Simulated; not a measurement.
# Phonon-limited resistivity of MnS (Fm-3m), part 2 of 5

Each step names its level of theory.

So far. Step 2 (Relaxing cell and atoms): The largest force is now zero by symmetry and the largest stress component 0.037 GPa, small enough for phonons. The relaxed cell has a = 5.119 Å (conventional setting).

## 3. Phonons by linear response: q 2×2×2, k 6×6×6

Level of this step: DFT PBE, scalar-relativistic, plane waves, PAW; PAW set soft_1.

Couplings are defined for a stable lattice alone, so phonons come first.

input.yaml

```yaml
crystal:
  lattice:
    - [0.0, 2.5594052549, 2.5594052549]
    - [2.5594052549, 0.0, 2.5594052549]
    - [2.5594052549, 2.5594052549, 0.0]
  atoms:
    - { symbol: Mn, position: [0.0, 0.0, 0.0], spin: 4.5 }
    - { symbol: S, position: [0.5, 0.5, 0.5], spin: 0.16 }
kpoints:
  mp_grid: { grid: [6, 6, 6] }
hamiltonian:
  xc: pbe
  pseudopotentials: { kind: paw, paw: { folder: soft_1 } }
scf:
  occupations: { method: gaussian, width: 0.15 }
output:
  eigenvalues: true
  populations: true
magnetization:
  spin_polarized: true
phonons:
  method: dfpt
  qmesh: [2, 2, 2]
  temperatures: { t_max: 1000, t_step: 50 }
  qpath:
    path:
      - [[0.0, 0.0, 0.0], [0.5, 0.0, 0.5], [0.625, 0.25, 0.625]]
      - [[0.375, 0.375, 0.75], [0.0, 0.0, 0.0], [0.5, 0.5, 0.5], [0.5, 0.25, 0.75], [0.5, 0.0, 0.5]]
    npoints: 10
```

Run with:

```sh
$ dft run input.yaml --threads 8 --pin off --max-ram 20480MiB --backend cpu --events-out ev --progress --plain --runs-dir out
```

Numbers of over 12 decimals in the logs are rounded to 6 here.

Log:

```text
[...]
Crystal: 2 atoms, lattice volume = 33.531 Å³
Basis set: ecut = 420 eV, 645 PW (Γ), exchange–correlation on 50×50×50 points (8 copies of the dense FFT grid, shifted against one another)
Bands: 17, of which v1, the nominal top of the filled ones, is band 11 counted from 1 (10 counted from 0)
Symmetry: 48 space group operations
[...]
k-points: 16 of 216
[...]
Starting moments: Σ|m| = 4.66 μB on 2 of 2 sites
[...]
SCF 1 converged in 11 iterations: F = -4801.860860 eV  dr2 = 1.96e-10
[...]
a single point of the input's cell can leave the moments in the input for a lower state (scf.lower_state_search): this run first made a single point of its cell. This run's own SCFs start from the density of the state that the single point found, with the moments in the input. The single point stayed on the moments in the input.
[...]
Stability of the state it starts from, as read at its close in the collinear treatment: not read negative (Ritz values of 1 − χ₀K, real part plus size of imaginary part, from 0.81 to 0.97, by its mixing steps under the symmetry group of the SCF that read it); its run was given moments
[...]
SCF iter   1: F=—  HF=-4801.860857 eV  |F-HF|=—  |Δ(HF+E_count)|=         —  Δρ=5.80e-7 (↑3.45e-7 ↓5.80e-7)  dr2=1.05e-10  dr2_m=1.70e-11  M=4.532 μB ∫|m|=4.532 μB  β_m=0.65  ethr=1.26e-7  ⟨swp⟩=3.5  Hψ=4528  notcnv=0
eigensolver tolerance schedule: the retry pair's looser diagonalisation over-reported the residual by 250497.11 of it (diagonalisation noise at an unbounded share of the residual, at the tolerance the schedule requests for it); recorded, not acted on — ethr = c·dr2/N_el stays at c = 1.0e-1
[...]
SCF iter   2: F=—  HF=-4801.860860 eV  |F-HF|=—  |Δ(HF+E_count)|=   3.39e-6  Δρ=3.97e-7 (↑2.94e-7 ↓3.97e-7)  dr2=1.13e-10  dr2_m=1.06e-11  M=4.532 μB ∫|m|=4.532 μB  β_m=0.30  ethr=1.00e-12  ⟨swp⟩=4.2  Hψ=1358  notcnv=0
[...]
SCF iter   4: F=-4801.860860 eV  HF=-4801.860860 eV  |F-HF|=1.82e-12  |Δ(HF+E_count)|=  2.73e-12  Δρ=5.94e-8 (↑5.50e-8 ↓5.94e-8)  dr2=2.54e-12  dr2_m=1.40e-13  M=4.532 μB ∫|m|=4.532 μB  ethr=1.00e-12  ⟨swp⟩=4.5  Hψ=2118  notcnv=0
SCF 2 converged in 4 iterations: F = -4801.860860 eV  dr2 = 2.54e-12
[...]
SCF iter   5: F=-4801.860860 eV  HF=-4801.860860 eV  |F-HF|=0.00e0  |Δ(HF+E_count)|=  9.09e-13  Δρ=1.11e-7 (↑8.61e-8 ↓1.11e-7)  dr2=2.87e-12  dr2_m=7.15e-13  M=4.532 μB ∫|m|=4.532 μB  ethr=1.00e-12  ⟨swp⟩=2.0  Hψ=1008  notcnv=0
SCF 3 converged in 5 iterations: F = -4801.860860 eV  dr2 = 2.87e-12
phonons: the bands overlap, so this run is a metal and interpolates without the dipole-dipole term. If the crystal is really an insulator or semiconductor, its LO-TO splitting is missing
NSCF: frozen V_eff on 16 k-points
[...]
DFPT response loops at q = (0, 0, 0) (fractional): preconditioner auto → Kerker (q_TF=auto, 2.524 Å⁻¹) (partly filled bands, converged f_vac=0.000); β = 1.00, the filter's whole step (`scf.mixing.beta` (0.30) is not read by the response loops under this deck's `scf.mixing.preconditioner`; to damp them name `kerker` or `kerker_dos`, under which they read `scf.mixing.beta`, and type it under 1.00, their step now; both keys bind the ground state too); Anderson in place of MSR1
[...]
SCF converged after 4 iterations
Magnetization: 4.5321 μB (12.7660 up, 8.2340 down)
Absolute magnetization: 4.5323 μB (∫|ρ↑−ρ↓|, with the PAW one-centre terms)
[...]
Per-site moments (μB) at R_I (Å): [(4.062280, 1.055755), (0.123225, 1.055755)]
Free energy (F): -4801.860860 eV
[...]
Internal energy: -4801.850298 eV  (E = F + TS)
E sigma→0 (E₀):  -4801.855579 eV
Entropy (-TS):   -0.010562 eV (-5.281 meV/atom)
Fermi energy:    11.113766 eV
[...]
--- Band table (eV; the first three rows and the last of 32) ---
  k-point 0 ↑: bands = [... 7 lower, 7.7109, 7.8128, 7.8128, 9.1039, 9.1039, 9.1039, 13.1614, 19.6808, ... 2 higher]
  k-point 1 ↑: bands = [... 7 lower, 7.0675, 7.8609, 7.8609, 8.5330, 9.9884, 9.9884, 14.5058, 18.2404, ... 2 higher]
  k-point 2 ↑: bands = [... 7 lower, 6.3033, 8.1499, 8.1499, 8.5777, 11.1306, 11.1306, 14.5086, 17.3607, ... 2 higher]
  k-point 15 ↓: bands = [... 7 lower, 6.8678, 11.3010, 12.1586, 12.3952, 12.5766, 12.6194, 15.5969, 18.3861, ... 2 higher]
--- Phonons (Γ-DFPT): 2 representative perturbations + reference (Σ response iterations 10) ---
  ASR residual: 9.170e-5 → 0.000e0 eV/Å²; symmetrization residual: 7.957e-11 eV/Å²
  ASR residual per site (eV/Å²): 6.31e-5 9.17e-5
  Γ frequencies (cm⁻¹): 0.00 0.00 0.00 215.24 215.24 215.24
--- Phonons (arbitrary-q DFPT): 3 irreducible q on the 2×2×2 mesh ---
  q = [0.0000, 0.0000, 0.0000] (star 1, of the zone-centre solve; hermiticity 4.61e-11, symmetrization 1.37e-12): -0.00 -0.00 0.00 215.24 215.24 215.24
  q = [0.0000, 0.0000, -0.5000] (star 4, 2 solved perturbations on 68 of 216 k-point pairs; hermiticity 6.72e-14, symmetrization 1.67e-12): 133.25 133.25 159.62 159.62 199.61 266.60
  q = [0.0000, -0.5000, -0.5000] (star 3, 4 solved perturbations in 152 linear systems a pass and spin channel, the states on 46 of 216 k-point pairs; hermiticity 8.10e-7, symmetrization 2.81e-13): 91.91 91.91 118.34 241.14 241.14 273.45
  sum rule: each row above includes the acoustic sum rule's correction from the zone centre's row sums; it moved no ω² by more than (0.88 cm⁻¹)²
  mesh force constants: q→R imaginary residual 3.44e-17; ASR residual 9.170e-5 → 0.000e0 eV/Å²; symmetrization residual 5.329e-15 eV/Å²
  interpolated dispersion: 62 rows × 6 modes
  density of states and harmonic sums: on the 22×22×22 q-mesh, interpolated from the force constants of a 2×2×2 supercell (no non-analytic term)
  largest difference from the sums on the solved wave vectors: F 7.04e-2 eV, S 1.03e-4 and C_V 3.23e-5 eV/K
  zero-point energy: 0.063993 eV/cell   skipped modes (ω ≤ 0): 3   left out of the sums: 4.70e-5 of the cell's modes: C_V's classical limit lies that fraction below 3 k_B per atom; for a crystal, a wire or a layer, F and S can be off by more, and a phonons.interpolated_qmesh denser along its periods is the remedy for the sampling
--- Löwdin populations: 2 sites ---
  site symbol       q [e]    m [muB]
     0     Mn     14.0401     4.3157
     1      S      6.7947     0.1841
  spilling = 0.007863 (of n_electrons = 21.000000)
```

Elapsed: 6.2 s, on 8 threads of Arm Neoverse V2, shared host; peak memory 0.69 GiB.

In the SCF lines HF is the Harris–Foulkes energy and dr2 the Hartree energy of the density residual, in eV; the loop may stop once dr2 is under the threshold and the program's other checks hold. Hψ counts applications of the Hamiltonian.

This step gave:

```yaml
magnetization: 4.532 μB
absolute_magnetization: 4.532 μB
site_moments: 4.062, 0.1232 μB
zero_point_energy: 0.06399 eV/cell
share_of_imaginary_modes_in_the_plain_interpolation_between_solved_wavevectors: 0
highest_frequency_solved_or_plainly_interpolated: 273.4 cm⁻¹
debye_temperature_second_moment: 339 K
```

Solved on the 2×2×2 mesh alone; all other wavevectors are interpolated. Phonon branches along the path, in cm⁻¹:

```tsv
point	branch 1	branch 2	branch 3	branch 4	branch 5	branch 6
Γ	0	0	0	215	215	215
halfway	75	75	141	217	224	224
X	92	92	118	241	241	273
halfway	95	108	120	234	243	270
U	104	121	138	216	246	260
jump to K	104	121	138	216	246	260
halfway	86	99	157	178	226	236
Γ	0	0	0	215	215	215
halfway	76	76	142	197	197	242
L	133	133	160	160	200	267
halfway	119	121	165	189	221	262
W	116	116	142	215	253	253
halfway	101	116	120	230	244	266
X	92	92	118	241	241	273
```

The phonon branches as a text plot (rows in cm⁻¹):

```
    268 |           *****                       ******       ****
    256 |         **     ***                  **      *******
    245 |        *  ************            **          *  ******
    234 |       ****   **    *****         *           *      **
    222 |  *****         *      ******  ***           *     **
    211 |******           *         *******          *   ***
    199 |                  *      **       **   *****  **
    188 |                   *    *           * *      *
    177 |                    ** *             **    **
    165 |                   *  *             *  *******
    154 |                  *    *                      **
    142 |      **         *                 *            ***
    131 |    **  ***     *       *              *****       *
    120 |           ************           *   *     ************
    108 |   *          *  ** **   **          *            ****
     97 |           ******     **         *                   ***
     85 |       ****            *            *
     74 |  *   *                 *  *       *
     63 |    **                   **     * *
     51 |   *                     **      *
     40 | **                        **
     28 |                               **
     17 | *                          *  *
      6 |*                            **
         Γ           X  U|K            Γ         L        W     X
```

Lowest modes at the softest wavevector of the mesh. Modes at q = (0.500, 0.000, 0.500), with each element's share of the kinetic energy:

```tsv
mode	frequency (cm⁻¹)	Mn %	S %
1	91.9	81	19
2	91.9	81	19
3	118.3	93	7
4	241.1	19	81
5	241.1	19	81
6	273.4	7	93
```

Displacements in mode 2 (91.9 cm⁻¹), the largest set to 1, in the home cell:
```
Mn1  0.00  0.00  1.00
S2   0.00  0.00 -0.62
```

Displacements in mode 6 (273.4 cm⁻¹), the largest set to 1, in the home cell:
```
Mn1  0.00  0.22  0.00
S2   0.00 -1.00  0.00
```

Among the solved wavevectors the lowest mode, translations apart, is 91.9 cm⁻¹, so these are real on this k mesh.

## 4. Coupling and resistivity: q 2×2×2, k 6×6×6, scattering 8×8×8

A first run on coarse meshes.

Changes to input.yaml since step 3:

```diff
@@ -29 +29,5 @@
     npoints: 10
+  electrical_resistivity:
+    mesh: [8, 8, 8]
+    temperatures: [20.0, 50.0, 77.0, 100.0, 150.0, 200.0, 300.0, 400.0, 600.0, 800.0]
+  electron_occupations: "off"
```

Log:

```text
[...]
Crystal: 2 atoms, lattice volume = 33.531 Å³
Basis set: ecut = 420 eV, 645 PW (Γ), exchange–correlation on 50×50×50 points (8 copies of the dense FFT grid, shifted against one another)
Bands: 17, of which v1, the nominal top of the filled ones, is band 11 counted from 1 (10 counted from 0)
Symmetry: 48 space group operations
[...]
k-points: 16 of 216
[...]
Starting moments: Σ|m| = 4.66 μB on 2 of 2 sites
[...]
SCF 1 converged in 11 iterations: F = -4801.860860 eV  dr2 = 1.96e-10
[...]
SCF iter   4: F=-4801.860860 eV  HF=-4801.860860 eV  |F-HF|=1.82e-12  |Δ(HF+E_count)|=  2.73e-12  Δρ=5.94e-8 (↑5.50e-8 ↓5.94e-8)  dr2=2.54e-12  dr2_m=1.40e-13  M=4.532 μB ∫|m|=4.532 μB  ethr=1.00e-12  ⟨swp⟩=4.5  Hψ=2118  notcnv=0
SCF 2 converged in 4 iterations: F = -4801.860860 eV  dr2 = 2.54e-12
[...]
SCF iter   5: F=-4801.860860 eV  HF=-4801.860860 eV  |F-HF|=0.00e0  |Δ(HF+E_count)|=  9.09e-13  Δρ=1.11e-7 (↑8.61e-8 ↓1.11e-7)  dr2=2.87e-12  dr2_m=7.15e-13  M=4.532 μB ∫|m|=4.532 μB  ethr=1.00e-12  ⟨swp⟩=2.0  Hψ=1008  notcnv=0
SCF 3 converged in 5 iterations: F = -4801.860860 eV  dr2 = 2.87e-12
[...]
SCF iter   4: F=-4801.860860 eV  HF=-4801.860860 eV  |F-HF|=9.09e-13  |Δ(HF+E_count)|=  2.73e-12  Δρ=5.91e-8 (↑5.53e-8 ↓5.91e-8)  dr2=2.50e-12  dr2_m=1.40e-13  M=4.532 μB ∫|m|=4.532 μB  ethr=1.00e-12  ⟨swp⟩=2.0  Hψ=1360  notcnv=0
SCF 4 converged in 4 iterations: F = -4801.860860 eV  dr2 = 2.50e-12
[...]
SCF converged after 4 iterations
Magnetization: 4.5321 μB (12.7660 up, 8.2340 down)
Absolute magnetization: 4.5323 μB (∫|ρ↑−ρ↓|, with the PAW one-centre terms)
[...]
Per-site moments (μB) at R_I (Å): [(4.062280, 1.055755), (0.123225, 1.055755)]
Free energy (F): -4801.860860 eV
[...]
Internal energy: -4801.850298 eV  (E = F + TS)
E sigma→0 (E₀):  -4801.855579 eV
Entropy (-TS):   -0.010562 eV (-5.281 meV/atom)
Fermi energy:    11.113766 eV
[...]
--- Band table (eV; the first three rows and the last of 32) ---
  k-point 0 ↑: bands = [... 7 lower, 7.7109, 7.8128, 7.8128, 9.1039, 9.1039, 9.1039, 13.1614, 19.6808, ... 2 higher]
  k-point 1 ↑: bands = [... 7 lower, 7.0675, 7.8609, 7.8609, 8.5330, 9.9884, 9.9884, 14.5058, 18.2404, ... 2 higher]
  k-point 2 ↑: bands = [... 7 lower, 6.3033, 8.1499, 8.1499, 8.5777, 11.1306, 11.1306, 14.5086, 17.3607, ... 2 higher]
  k-point 15 ↓: bands = [... 7 lower, 6.8678, 11.3010, 12.1586, 12.3952, 12.5766, 12.6194, 15.5969, 18.3861, ... 2 higher]
[...]
ASR residual: 8.873e-5 → 0.000e0 eV/Å²; symmetrization residual: 1.332e-11 eV/Å²
  ASR residual per site (eV/Å²): 6.46e-5 8.87e-5
  Γ frequencies (cm⁻¹): 0.00 0.00 0.00 215.24 215.24 215.24
--- Phonons (arbitrary-q DFPT): 3 irreducible q on the 2×2×2 mesh ---
[...]
interpolated dispersion: 62 rows × 6 modes
[...]
--- Electrical resistivity: potentials and phonons of a 2×2×2 supercell ---
  scattering by harmonic phonons alone, with no dipole-dipole term; scattering by other electrons, impurities, surfaces and spin disorder is left out, and so is spin–orbit coupling
  the resistivity is that of a variational response, whose dependence on the energy is improved iteratively
  at the Fermi level of each mesh (of a tensor a third of its trace):
           mesh   spin    states/(eV spin)  plasma energy (eV)         λ      λ_tr    ħω_log (meV)
          8×8×8     up              0.4639              3.7746    0.3934    0.4566          17.786
          8×8×8   down              0.4705              2.9047    0.3293    0.4092          18.625
          4×4×4     up              0.3493              2.7161    0.2226    0.3582          18.380
          4×4×4   down              0.4158              2.4935    0.2454    0.3069          18.892
  resistivity on the deck's mesh, µΩ·cm:
     T (K)       trace/3  mesh converged            xx            yy            zz    lowest order   relaxation time
     20.00     1.2137e-2              no     1.2137e-2     1.2137e-2     1.2137e-2       2.4856e-2         1.4475e-2
     50.00     7.0925e-1              no     7.0925e-1     7.0925e-1     7.0924e-1        1.0022e0         7.2612e-1
     77.00      2.4481e0              no      2.4481e0      2.4481e0      2.4481e0        2.9496e0          2.3296e0
    100.00      4.4013e0              no      4.4013e0      4.4013e0      4.4013e0        4.9233e0          4.0333e0
    150.00      8.9410e0              no      8.9410e0      8.9410e0      8.9410e0        9.3614e0          7.9202e0
    200.00      1.3334e1              no      1.3334e1      1.3334e1      1.3334e1        1.3704e1          1.1691e1
    300.00      2.1683e1              no      2.1683e1      2.1683e1      2.1683e1        2.2123e1          1.8903e1
    400.00      2.9782e1              no      2.9782e1      2.9782e1      2.9782e1        3.0419e1          2.5922e1
    600.00      4.5800e1              no      4.5800e1      4.5800e1      4.5800e1        4.7148e1          3.9830e1
    800.00      6.1840e1              no      6.1840e1      6.1840e1      6.1840e1        6.4382e1          5.3768e1
  mean free path at 20 K (of a tensor a third of its trace): 16091 nm by what each carries, 10391 by the Fermi surface alone
  Hall coefficient in a weak field at 20 K (a third of the trace): -4.256e-10 m³/C (how far it moves between the two finest meshes is not known); by each state's relaxation time: -4.449e-10 m³/C; by a constant relaxation time: 5.420e-11 m³/C
[...]
the resistivity times a path that all electrons share, by the Fermi surface of the deck's mesh alone (a third of the trace): 1.261e-15 Ω·m²
  not converged in the mesh (λ; λ_tr; the resistivity at 20 K by 23.48 %; the resistivity at 50 K by 16.37 %; the resistivity at 77 K by 21.60 %; the resistivity at 100 K by 22.96 %; the resistivity at 150 K by 24.12 %; the resistivity at 200 K by 25.10 %; the resistivity at 300 K by 26.35 %; the resistivity at 400 K by 26.12 %; the resistivity at 600 K by 26.02 %; the resistivity at 800 K by 24.75 %): between neighb [...]
  vibrations of 8 cells: unjudged by the run; compare a larger repeat
  the changes of the potential over all sites missed a rigid shift's by 0.00 % (the site terms' by 0.00 %)
  between the force constants' wavevectors the phonons are obtained by Fourier interpolation alone: phonons.electron_occupations is off
--- Löwdin populations: 2 sites ---
  site symbol       q [e]    m [muB]
     0     Mn     14.0401     4.3157
     1      S      6.7947     0.1841
  spilling = 0.007863 (of n_electrons = 21.000000)
```

Elapsed: 13 s, on 8 threads; peak memory 0.69 GiB; 75 s of CPU time.

Numbers from this step:

```
resistivity at 300 K                            : 21.68 μΩ cm
resistivity times mean free path                : 12.61, 12.61, 12.61 × 10⁻¹⁶ Ω m² (xx, yy, zz)
coupling λ by branch                            : 0.058, 0.0696, 0.0965, 0.0608, 0.0339, 0.0425 (branches by rank of frequency)
coupling constant λ, spin up                    : 0.3934
coupling constant λ, spin down                  : 0.3293
log mean phonon energy ħω_log, spin up          : 17.79 meV
log mean phonon energy ħω_log, spin down        : 18.63 meV
density of states at the Fermi level, spin up   : 0.4639 states/eV a spin and cell
density of states at the Fermi level, spin down : 0.4705 states/eV a spin and cell
transport coupling constant λ_tr, spin up       : 0.4566, 0.4566, 0.4566 (xx, yy, zz)
transport coupling constant λ_tr, spin down     : 0.4092, 0.4092, 0.4092 (xx, yy, zz)
Drude plasma energy, spin up                    : 3.775, 3.775, 3.775 eV (xx, yy, zz)
Drude plasma energy, spin down                  : 2.905, 2.905, 2.905 eV (xx, yy, zz)
```

One curve a spin channel. Table of Eliashberg function α²F by phonon energy:

```tsv
phonon energy (meV)	α²F up	α²F tr up	α²F down	α²F tr down
1	0	0	0	0
2	1.0e-4	1.0e-4	4.9e-6	0
3	5.8e-4	2.8e-4	2.0e-4	8.3e-5
4	0.00190	9.2e-4	7.2e-4	1.6e-4
5	0.00639	0.00319	0.00223	5.8e-4
6	0.0104	0.00697	0.00366	0.00125
7	0.0146	0.0122	0.00546	0.00276
8	0.0207	0.0205	0.00840	0.00550
9	0.0316	0.0343	0.0143	0.0111
10	0.0419	0.0459	0.0238	0.0197
11	0.0602	0.0640	0.0378	0.0341
12	0.158	0.126	0.0667	0.0614
13	0.205	0.185	0.101	0.0961
14	0.257	0.247	0.156	0.170
15	0.348	0.308	0.260	0.335
16	0.0829	0.0722	0.100	0.122
17	0.0771	0.0667	0.150	0.190
18	0.0959	0.103	0.288	0.425
19	0.0717	0.0916	0.244	0.380
20	0.136	0.220	0.303	0.477
21	0.0264	0.0496	0.0228	0.0372
22	0.0449	0.0772	0.0628	0.106
23	0.146	0.237	0.143	0.212
24	0.175	0.269	0.134	0.170
25	0.205	0.301	0.166	0.220
26	0.218	0.291	0.135	0.151
27	0.201	0.249	0.118	0.126
28	0.226	0.272	0.142	0.142
29	0.238	0.312	0.154	0.158
30	0.305	0.407	0.213	0.210
31	0.179	0.280	0.0987	0.122
32	0.305	0.465	0.167	0.197
33	0.0261	0.0208	0.0236	0.0274
```

By its own test the run is not converged in the mesh. λ = 0.361 and 21.7 μΩ cm at 300 K. The run's own test puts 26 % between its two finest meshes on the component of the resistivity at 300 K that moves most, so it is not converged. By the run's own test λ of one spin channel moves by 43 % between its two finest scattering meshes.

(Continued in part 3 of 5.)

[Logs are printed without paths, hosts, clocks, repeated set-up lines and the standing remarks that a program may print on its own settings, such as how far it seeks lower states.]

[Hosts, paths, dates, database ids (printed as entryN), source tags and the programs' standing remarks are cut or masked in the printed files.]
